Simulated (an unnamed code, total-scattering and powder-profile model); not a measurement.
## Cell from a noisy scan: TiGa4

Simulated profile: kinematic lines, pseudo-Voigt shape with a Gaussian part from the instrument and a Lorentzian part 0.9λ/(D cos θ) + 4ε tan θ from the sample; no absorption or asymmetry.

Set-up: Cu Kα1+Kα2 X-rays, λ = 1.5406 Å (Kα1); 5° to 90° in steps of 0.02°; instrument width H² = U tan²θ + V tan θ + W with U = 0.0134, V = -0.00324, W = 0.0106 deg²; strongest peak 3000 counts, Poisson noise, background 5 % of it at low angle. The phase is pure TiGa4. The structure is made up (other elements in a known structure type) and was relaxed with DFT (PBEsol) in that symmetry; it need not be stable. Peaks picked from the smoothed scan:

```csv
2θ (°),height,FWHM (°)
21.262,21.3,0.161
30.249,91.0,0.184
37.282,6.4,0.222
43.299,100.0,0.228
48.691,2.2,0.322
53.722,14.7,0.287
58.416,2.2,0.293
62.882,10.9,0.321
71.342,14.1,0.343
79.434,15.3,0.399
```

Picked widths are read at half the prominence, so those of peaks with close neighbours or at the end of the range are artefacts. Each line has a Kα2 partner, which isn't picked apart here.

**Task.** Index the well-separated peaks and refine the cell.

On cubic axes (1/d² = (h² + k² + l²)/a²) the peaks free of neighbours at other d are 21.262° = 110, 30.249° = 200, 37.282° = 211, 43.299° = 220, 48.691° = 310, 53.722° = 222, 58.416° = 321, 62.882° = 400, 71.342° = 420, 79.434° = 422. Least squares on the picked positions gives a = 5.9064 Å, r.m.s. 0.0130° in 2θ. Where Kα1 and Kα2 aren't resolved the maximum lies above the Kα1 position, which biases the cell low.

The simulation used a = 5.9071 Å in Im-3m, with crystallites of 200 nm and microstrain 0.0005; 13 lines above 0.2 % of the strongest lie in the range and 10 maxima were picked. The fitted edges miss the true ones by up to 0.0008 Å.

All indices obey h+k+l=2n, so the lattice is body-centred (I). The space group sets no further condition on zones or rows. Absences alone leave I23, I2_13, Im-3, I432, I-43m and Im-3m; intensities must choose among them.

Cost of the run (unnamed code, cell relaxation, PBEsol, TiGa4, 5 atoms, k-mesh 7×7×7, cutoff 420 eV): 6.4 s of wall time on 4 threads of Arm Neoverse V2, shared host.

[Logs are printed without paths, hosts, clocks, repeated set-up lines and the standing remarks that a program may print on its own settings, such as how far it seeks lower states.]

[A formula made up here can match a known compound.]
